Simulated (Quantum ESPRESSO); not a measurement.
# EuS: which magnetic order is lowest

Does EuS prefer parallel or opposed moments, or none?

Main program and level: Quantum ESPRESSO 7.5; PBE; plane waves with SSSP 1.3 efficiency PBE potentials, no spin-orbit coupling.

The database entry behind the starting cell differs from later determinations by our own check (0.1 to 0.3 % short, probably kX units), so it need not match the best structure at ambient conditions.

### Step 1. The starting structure

It takes space group Fm-3m (No. 225, cubic). Conventional cell: a = 5.957 Å, b = 5.957 Å, c = 5.957 Å, α = 90.00°, β = 90.00°, γ = 90.00°. Eu has 6 S at 2.98 Å nearest. Nearest to S lie 6 Eu at 2.98 Å. Farther neighbours and most contacts between anions are not listed.

The cell comes from the Crystallography Open Database.

### Step 2. Run 1 (ferro +)

The signs are those of the starting moments on the seeded atoms, the atoms that are given a moment.

ASE passes magmoms on as starting_magnetization. pw.x reads values of 1 or more as Bohr magnetons; where all are smaller, it reads them as fractions of the valence charge.

pw.py reads:

```python
from ase import Atoms
from ase.calculators.espresso import Espresso, EspressoProfile

atoms = Atoms(['Eu', 'S'],
    cell=[[0.0, 2.9785, 2.9785],
         [2.9785, 0.0, 2.9785],
         [2.9785, 2.9785, 0.0]],
    scaled_positions=[[0.0, 0.0, 0.0],
         [0.5, 0.5, 0.5]],
    pbc=True,
    magmoms=[7.0, 0.0])
input_data = {
    'control': {'calculation': 'scf', 'prefix': 'pwscf', 'outdir': './tmp', 'disk_io': 'nowf', 'tprnfor': True, 'tstress': True},
    'system': {'ecutwfc': 50.0, 'ecutrho': 400.0, 'nbnd': 22, 'occupations': 'smearing', 'smearing': 'fd', 'degauss': 0.00734986, 'nspin': 2},
    'electrons': {'conv_thr': 4e-09, 'electron_maxstep': 150, 'mixing_beta': 0.3},
}
atoms.calc = Espresso(
    profile=EspressoProfile(command='mpirun -n 2 pw.x -nk 2', pseudo_dir='pseudo'),
    pseudopotentials={'S': 's_pbe_v1.4.uspp.F.UPF', 'Eu': 'Eu.paw.z_17.atompaw.wentzcovitch.v1.2.upf'},
    input_data=input_data,
    kpts=(6, 6, 6),
    koffset=(0, 0, 0))
atoms.get_potential_energy()
energy = atoms.calc.results['free_energy']
print(f'free energy: {energy:.6f} eV')
print('site moments (muB):', atoms.get_magnetic_moments().round(3))
```

Command:

```console
> OMP_NUM_THREADS=1 python3 pw.py > pw.log
```

Output:

```text
free energy: -9074.423388 eV
site moments (muB): [ 6.709 -0.058]

--- espresso.pwo ---
Program PWSCF v.7.5 starts

Warning: card &CELL ignored
Warning: card &FCP ignored
Warning: card &RISM ignored

     file Eu.paw.z_17.atompaw.wentzcovitch.v1.2.upf: wavefunction(s)  6S 0P 5D 0D 4F 0F renormalized
     Message from routine setup:
     using ibrav=0 with symmetry is DISCOURAGED, use correct ibrav instead

     K-points division:     npool     =       2
     Subspace diagonalization in iterative solution of the eigenvalue problem:

     G-vector sticks info
     --------------------
     sticks:   dense  smooth     PW     G-vecs:    dense   smooth      PW
     Sum        1759     859    253                48119    16889    2741

     Using Slab Decomposition

     bravais-lattice index     =            0
     lattice parameter (alat)  =       7.9600  a.u.
     unit-cell volume          =     356.6313 (a.u.)^3
     number of atoms/cell      =            2
     number of atomic types    =            2
     number of electrons       =        23.00
     number of Kohn-Sham states=           22
     kinetic-energy cutoff     =      50.0000  Ry
     charge density cutoff     =     400.0000  Ry
     scf convergence threshold =      4.0E-09
     mixing beta               =       0.3000
     number of iterations used =            8  plain     mixing
     Exchange-correlation=  SLA  PW   PBX  PBC
                           (   1   4   3   4   0   0   0)

     celldm(1)=   7.959971  celldm(2)=   0.000000  celldm(3)=   0.000000
     celldm(4)=   0.000000  celldm(5)=   0.000000  celldm(6)=   0.000000

     crystal axes: (cart. coord. in units of alat)
               a(1) = (   0.000000   0.707107   0.707107 )
               a(2) = (   0.707107   0.000000   0.707107 )
               a(3) = (   0.707107   0.707107   0.000000 )

     reciprocal axes: (cart. coord. in units 2 pi/alat)
               b(1) = ( -0.707107  0.707107  0.707107 )
               b(2) = (  0.707107 -0.707107  0.707107 )
               b(3) = (  0.707107  0.707107 -0.707107 )

     PseudoPot. # 1 for Eu read from file:
     Eu.paw.z_17.atompaw.wentzcovitch.v1.2.upf
     Pseudo is Projector augmented-wave + core cor, Zval = 17.0
     Generated using ATOMPAW code
     Shape of augmentation charge: BESSEL
     Using radial grid of 1109 points,  8 beta functions with:
                l(1) =   0
                l(2) =   0
                l(3) =   1
                l(4) =   1
                l(5) =   2
                l(6) =   2
                l(7) =   3
                l(8) =   3
     Q(r) pseudized with 0 coefficients

     PseudoPot. # 2 for S  read from file:
     s_pbe_v1.4.uspp.F.UPF
     Pseudo is Ultrasoft + core correction, Zval =  6.0
     Generated by new atomic code, or converted to UPF format
     Using radial grid of  907 points,  6 beta functions with:
                l(1) =   0
                l(2) =   0
                l(3) =   1
                l(4) =   1
                l(5) =   2
                l(6) =   2
     Q(r) pseudized with  8 coefficients,  rinner =    1.300   1.300   1.300
                                                       1.300   1.300

     atomic species   valence    mass     pseudopotential
     Eu               17.00   151.96400     Eu( 1.00)
     S                 6.00    32.06000     S ( 1.00)

     Starting magnetic structure
     atomic species   magnetization
     Eu              0.412
     S               0.000

     48 Sym. Ops., with inversion, found

   Cartesian axes

     site n.     atom                  positions (alat units)
         1        Eu     tau(   1) = (   0.0000000   0.0000000   0.0000000  )
         2        S      tau(   2) = (   0.7071068   0.7071068   0.7071068  )

     number of k points=    16  Fermi-Dirac smearing, width (Ry)=  0.0073
                       cart. coord. in units 2pi/alat
        k(    1) = (   0.0000000   0.0000000   0.0000000), wk =   0.0046296
        k(    2) = (   0.1178511   0.1178511  -0.1178511), wk =   0.0370370
        k(    3) = (   0.2357023   0.2357023  -0.2357023), wk =   0.0370370
        k(    4) = (  -0.3535534  -0.3535534   0.3535534), wk =   0.0185185
        k(    5) = (   0.2357023   0.0000000  -0.0000000), wk =   0.0277778
        [... 11 further k-points ...]

     Dense  grid:    48119 G-vectors     FFT dimensions: (  54,  54,  54)

     Smooth grid:    16889 G-vectors     FFT dimensions: (  36,  36,  36)

     Generating pointlists ...
     new r_m :   0.2917 (alat units)  2.3218 (a.u.) for type    1
     new r_m :   0.2917 (alat units)  2.3218 (a.u.) for type    2

     Initial potential from superposition of free atoms

     starting charge      22.9952, renormalised to      23.0000
     Starting wfcs are   36 randomized atomic wfcs
     Checking if some PAW data can be deallocated...

     Self-consistent Calculation

     iteration #  1     ecut=    50.00 Ry     beta= 0.30
     Davidson diagonalization with overlap
     ethr =  1.00E-02,  avg # of iterations =  6.6

     total energy              =    -666.76817848 Ry
     estimated scf accuracy    <       0.55192579 Ry

     total magnetization       =     7.00 Bohr mag/cell
     absolute magnetization    =     7.23 Bohr mag/cell

     iteration #  2     ecut=    50.00 Ry     beta= 0.30
     Davidson diagonalization with overlap
     ethr =  2.40E-03,  avg # of iterations =  2.2

     total energy              =    -666.89319234 Ry
     estimated scf accuracy    <       0.08962522 Ry

     total magnetization       =     6.95 Bohr mag/cell
     absolute magnetization    =     7.12 Bohr mag/cell

     iteration #  3     ecut=    50.00 Ry     beta= 0.30
     Davidson diagonalization with overlap
     ethr =  3.90E-04,  avg # of iterations =  2.0

     total energy              =    -666.94199206 Ry
     estimated scf accuracy    <       0.06620844 Ry

     total magnetization       =     7.00 Bohr mag/cell
     absolute magnetization    =     7.22 Bohr mag/cell

     [... further iterations left out ...]

     iteration # 13     ecut=    50.00 Ry     beta= 0.30
     Davidson diagonalization with overlap
     ethr =  1.36E-10,  avg # of iterations =  1.4

     total energy              =    -666.95787523 Ry
     estimated scf accuracy    <       0.00000162 Ry

     total magnetization       =     6.95 Bohr mag/cell
     absolute magnetization    =     7.08 Bohr mag/cell

     iteration # 14     ecut=    50.00 Ry     beta= 0.30
     Davidson diagonalization with overlap
     ethr =  1.36E-10,  avg # of iterations =  3.8

     total energy              =    -666.95787560 Ry
     estimated scf accuracy    <       0.00000033 Ry

     total magnetization       =     6.95 Bohr mag/cell
     absolute magnetization    =     7.08 Bohr mag/cell

     iteration # 15     ecut=    50.00 Ry     beta= 0.30
     Davidson diagonalization with overlap
     ethr =  1.36E-10,  avg # of iterations =  2.5

     total energy              =    -666.95787567 Ry
     estimated scf accuracy    <          9.2E-09 Ry

     total magnetization       =     6.95 Bohr mag/cell
     absolute magnetization    =     7.08 Bohr mag/cell

     iteration # 16     ecut=    50.00 Ry     beta= 0.30
     Davidson diagonalization with overlap
     ethr =  4.01E-11,  avg # of iterations =  1.0

     Magnetic moment per site  (integrated on atomic sphere of radius R)
     atom   1 (R=0.292)  charge= 14.6030  magn=  6.7087
     atom   2 (R=0.292)  charge=  5.5039  magn= -0.0583

     End of self-consistent calculation

     [... lines left out ...]
     the Fermi energy is    10.5744 ev

!    total energy              =    -666.95787566 Ry
     estimated scf accuracy    <          4.0E-09 Ry
     smearing contrib. (-TS)   =      -0.00399911 Ry
     internal energy E=F+TS    =    -666.95387656 Ry

     The total energy is F=E-TS. E is the sum of the following terms:
     one-electron contribution =     -87.79932570 Ry
     hartree contribution      =      59.64192846 Ry
     xc contribution           =     -29.81073493 Ry
     ewald contribution        =    -152.11607848 Ry
     one-center paw contrib.   =    -456.86966591 Ry

     total magnetization       =     6.95 Bohr mag/cell
     absolute magnetization    =     7.08 Bohr mag/cell

     convergence has been achieved in  16 iterations

     Forces acting on atoms (cartesian axes, Ry/au):

     atom    1 type  1   force =     0.00000000    0.00000000    0.00000000
     atom    2 type  2   force =     0.00000000   -0.00000000    0.00000000

     Total force =     0.000000     Total SCF correction =     0.000000

     Computing stress (Cartesian axis) and pressure

          total   stress  (Ry/bohr**3)                   (kbar)     P=      -32.75
  -0.00022260   0.00000000   0.00000000          -32.75        0.00        0.00
   0.00000000  -0.00022260  -0.00000000            0.00      -32.75       -0.00
   0.00000000   0.00000000  -0.00022260            0.00        0.00      -32.75

=------------------------------------------------------------------------------=
   JOB DONE.
=------------------------------------------------------------------------------=
```

The job ended after 52 s (2 MPI ranks of Intel Xeon Platinum 8488C (Sapphire Rapids), shared host; peak memory 0.7 GiB).

Spin moment in the atom's sphere by atom:

| atom | spin moment in the atom's sphere (μB) |
| --- | --- |
| Eu1 | 6.71 |
| S2 | -0.06 |

This step gave:

```
smearing term TS       : 0.05441 eV
pressure               : -3.275 GPa
magnetization          : 6.946 μB
absolute magnetization : 7.076 μB
final state            : ferromagnetic
```

### Step 3. Run 2 (antiferro q=(0,1/2,1/2) +−)

This order needs a doubled cell of 4 atoms. The wavevector q is in fractions of the reciprocal vectors of the crystal's primitive cell, as the cells of these inputs are built from it; moments change sign between cells as cos(2π q·R).

pw.py reads:

```python
from ase import Atoms
from ase.calculators.espresso import Espresso, EspressoProfile

atoms = Atoms(['Eu', 'Eu', 'S', 'S'],
    cell=[[0.0, 2.9785, 2.9785],
         [5.957, 0.0, 5.957],
         [5.957, 2.9785, 2.9785]],
    scaled_positions=[[0.0, 0.0, 0.0],
         [0.0, 0.5, 0.0],
         [0.5, 0.0, 0.5],
         [0.5, 0.5, 0.5]],
    pbc=True,
    magmoms=[7.0, -7.0, 0.0, 0.0])
input_data = {
    'control': {'calculation': 'scf', 'prefix': 'pwscf', 'outdir': './tmp', 'disk_io': 'nowf', 'tprnfor': True, 'tstress': True},
    'system': {'ecutwfc': 50.0, 'ecutrho': 400.0, 'nbnd': 32, 'occupations': 'smearing', 'smearing': 'fd', 'degauss': 0.00734986, 'nspin': 2},
    'electrons': {'conv_thr': 8e-09, 'electron_maxstep': 150, 'mixing_beta': 0.3},
}
atoms.calc = Espresso(
    profile=EspressoProfile(command='mpirun -n 2 pw.x -nk 2', pseudo_dir='pseudo'),
    pseudopotentials={'S': 's_pbe_v1.4.uspp.F.UPF', 'Eu': 'Eu.paw.z_17.atompaw.wentzcovitch.v1.2.upf'},
    input_data=input_data,
    kpts=(6, 3, 6),
    koffset=(0, 0, 0))
atoms.get_potential_energy()
energy = atoms.calc.results['free_energy']
print(f'free energy: {energy:.6f} eV')
print('site moments (muB):', atoms.get_magnetic_moments().round(3))
```

Command:

```console
> OMP_NUM_THREADS=1 python3 pw.py > pw.log
```

Output:

```text
[banner, memory and clock lines left out]
free energy: -18148.803322 eV
site moments (muB): [ 6.673 -6.673  0.023 -0.023]

--- espresso.pwo ---
Program PWSCF v.7.5 starts

Warning: card &CELL ignored
Warning: card &FCP ignored
Warning: card &RISM ignored

     file Eu.paw.z_17.atompaw.wentzcovitch.v1.2.upf: wavefunction(s)  6S 0P 5D 0D 4F 0F renormalized
     file Eu.paw.z_17.atompaw.wentzcovitch.v1.2.upf: wavefunction(s)  6S 0P 5D 0D 4F 0F renormalized
     Message from routine setup:
     using ibrav=0 with symmetry is DISCOURAGED, use correct ibrav instead

     bravais-lattice index     =            0
     lattice parameter (alat)  =       7.9600  a.u.
     unit-cell volume          =     713.2625 (a.u.)^3
     number of atoms/cell      =            4
     number of atomic types    =            3
     number of electrons       =        46.00
     number of Kohn-Sham states=           32
     kinetic-energy cutoff     =      50.0000  Ry
     charge density cutoff     =     400.0000  Ry
     scf convergence threshold =      8.0E-09
     mixing beta               =       0.3000
     number of iterations used =            8  plain     mixing
     Exchange-correlation=  SLA  PW   PBX  PBC
                           (   1   4   3   4   0   0   0)

     celldm(1)=   7.959971  celldm(2)=   0.000000  celldm(3)=   0.000000
     celldm(4)=   0.000000  celldm(5)=   0.000000  celldm(6)=   0.000000

     crystal axes: (cart. coord. in units of alat)
               a(1) = (   0.000000   0.707107   0.707107 )
               a(2) = (   1.414214   0.000000   1.414214 )
               a(3) = (   1.414214   0.707107   0.707107 )

     reciprocal axes: (cart. coord. in units 2 pi/alat)
               b(1) = ( -0.707107  0.707107  0.707107 )
               b(2) = ( -0.000000 -0.707107  0.707107 )
               b(3) = (  0.707107  0.707107 -0.707107 )

     PseudoPot. # 1 for Eu read from file:
     Eu.paw.z_17.atompaw.wentzcovitch.v1.2.upf
     Pseudo is Projector augmented-wave + core cor, Zval = 17.0

     PseudoPot. # 2 for Eu read from file:
     Eu.paw.z_17.atompaw.wentzcovitch.v1.2.upf
     Pseudo is Projector augmented-wave + core cor, Zval = 17.0

     PseudoPot. # 3 for S  read from file:
     s_pbe_v1.4.uspp.F.UPF
     Pseudo is Ultrasoft + core correction, Zval =  6.0

     atomic species   valence    mass     pseudopotential
     Eu               17.00   151.96400     Eu( 1.00)
     Eu1              17.00   151.96400     Eu( 1.00)
     S                 6.00    32.06000     S ( 1.00)

     Starting magnetic structure
     atomic species   magnetization
     Eu              0.412
     Eu1            -0.412
     S               0.000

     16 Sym. Ops., with inversion, found

   Cartesian axes

     site n.     atom                  positions (alat units)
         1        Eu     tau(   1) = (   0.0000000   0.0000000   0.0000000  )
         2        Eu1    tau(   2) = (   0.7071068   0.0000000   0.7071068  )
         3        S      tau(   3) = (   0.7071068   0.7071068   0.7071068  )
         4        S      tau(   4) = (   1.4142136   0.7071068   1.4142136  )

     number of k points=    20  Fermi-Dirac smearing, width (Ry)=  0.0073
                       cart. coord. in units 2pi/alat
        k(    1) = (   0.0000000   0.0000000   0.0000000), wk =   0.0092593
        k(    2) = (   0.1178511   0.1178511  -0.1178511), wk =   0.0740741
        k(    3) = (   0.2357023   0.2357023  -0.2357023), wk =   0.0740741
        k(    4) = (  -0.3535534  -0.3535534   0.3535534), wk =   0.0185185
        k(    5) = (  -0.0000000  -0.2357023   0.2357023), wk =   0.0370370
        [... 15 further k-points ...]

     Dense  grid:    96223 G-vectors     FFT dimensions: (  54, 108,  90)

     Smooth grid:    33943 G-vectors     FFT dimensions: (  36,  72,  64)

     Generating pointlists ...
     new r_m :   0.2917 (alat units)  2.3218 (a.u.) for type    1
     new r_m :   0.2917 (alat units)  2.3218 (a.u.) for type    2
     new r_m :   0.2917 (alat units)  2.3218 (a.u.) for type    3

     Initial potential from superposition of free atoms

     starting charge      45.9905, renormalised to      46.0000
     Starting wfcs are   72 randomized atomic wfcs
     Checking if some PAW data can be deallocated...

     Self-consistent Calculation

     iteration #  1     ecut=    50.00 Ry     beta= 0.30
     Davidson diagonalization with overlap
     ethr =  1.00E-02,  avg # of iterations =  1.9

     total energy              =   -1333.53883771 Ry
     estimated scf accuracy    <       1.09071800 Ry

     total magnetization       =    -0.00 Bohr mag/cell
     absolute magnetization    =    14.28 Bohr mag/cell

     iteration #  2     ecut=    50.00 Ry     beta= 0.30
     Davidson diagonalization with overlap
     ethr =  2.37E-03,  avg # of iterations =  2.0

     total energy              =   -1333.79543985 Ry
     estimated scf accuracy    <       0.16088779 Ry

     total magnetization       =     0.02 Bohr mag/cell
     absolute magnetization    =    13.90 Bohr mag/cell

     [... further iterations left out ...]

     iteration # 16     ecut=    50.00 Ry     beta= 0.30
     Davidson diagonalization with overlap
     ethr =  2.38E-09,  avg # of iterations =  1.9

     total energy              =   -1333.91255740 Ry
     estimated scf accuracy    <       0.00000098 Ry

     total magnetization       =     0.00 Bohr mag/cell
     absolute magnetization    =    13.78 Bohr mag/cell

     iteration # 17     ecut=    50.00 Ry     beta= 0.30
     Davidson diagonalization with overlap
     ethr =  2.13E-09,  avg # of iterations =  1.1

     Magnetic moment per site  (integrated on atomic sphere of radius R)
     atom   1 (R=0.292)  charge= 14.6018  magn=  6.6730
     atom   2 (R=0.292)  charge= 14.6019  magn= -6.6731
     atom   3 (R=0.292)  charge=  5.5035  magn=  0.0229
     atom   4 (R=0.292)  charge=  5.5035  magn= -0.0229

     End of self-consistent calculation

     [... lines left out ...]
     the Fermi energy is    10.5600 ev

!    total energy              =   -1333.91255747 Ry
     estimated scf accuracy    <          2.2E-09 Ry
     smearing contrib. (-TS)   =      -0.00901748 Ry
     internal energy E=F+TS    =   -1333.90353999 Ry

     The total energy is F=E-TS. E is the sum of the following terms:
     one-electron contribution =    -175.60661885 Ry
     hartree contribution      =     119.27997896 Ry
     xc contribution           =     -59.61318714 Ry
     ewald contribution        =    -304.23215696 Ry
     one-center paw contrib.   =    -913.73155600 Ry

     total magnetization       =    -0.00 Bohr mag/cell
     absolute magnetization    =    13.78 Bohr mag/cell

     convergence has been achieved in  17 iterations

     Forces acting on atoms (cartesian axes, Ry/au):

     atom    1 type  1   force =     0.00000000    0.00000000   -0.00000000
     atom    2 type  2   force =    -0.00000000   -0.00000000    0.00000000
     atom    3 type  3   force =    -0.00000000   -0.00000000    0.00000000
     atom    4 type  3   force =    -0.00000000   -0.00000000    0.00000000

     Total force =     0.000000     Total SCF correction =     0.000000

     Computing stress (Cartesian axis) and pressure

          total   stress  (Ry/bohr**3)                   (kbar)     P=      -30.85
  -0.00019597  -0.00000000   0.00000000          -28.83       -0.00        0.00
  -0.00000000  -0.00021661   0.00000000           -0.00      -31.86        0.00
   0.00000000   0.00000000  -0.00021661            0.00        0.00      -31.86
```

The job ended after 3.5 min (2 MPI ranks; peak memory 1.3 GiB; 7 min of CPU time).

Spin moment in the atom's sphere by atom:

| atom | spin moment in the atom's sphere (μB) |
| --- | --- |
| Eu1 | 6.67 |
| Eu2 | -6.67 |
| S3 | 0.02 |
| S4 | -0.02 |

This step gave:

```
smearing term TS       : 0.1227 eV
pressure               : -3.085 GPa
magnetization          : 0 μB
absolute magnetization : 13.78 μB
final state            : antiferromagnetic
```

(Part 1 of 2 ends here.)

[Logs and program files are shortened in this print: banners, set-up blocks, solver, clock and traceback lines can be left out without a mark of their own.]

[Logs are printed without paths, hosts, clocks, repeated set-up lines and the standing remarks that a program may print on its own settings, such as how far it seeks lower states.]

[Hosts, paths, dates, database ids (printed as entryN), source tags and the programs' standing remarks are cut or masked in the printed files.]

[Where a cell is said to come from a database of computed structures, the database is the Materials Project.]
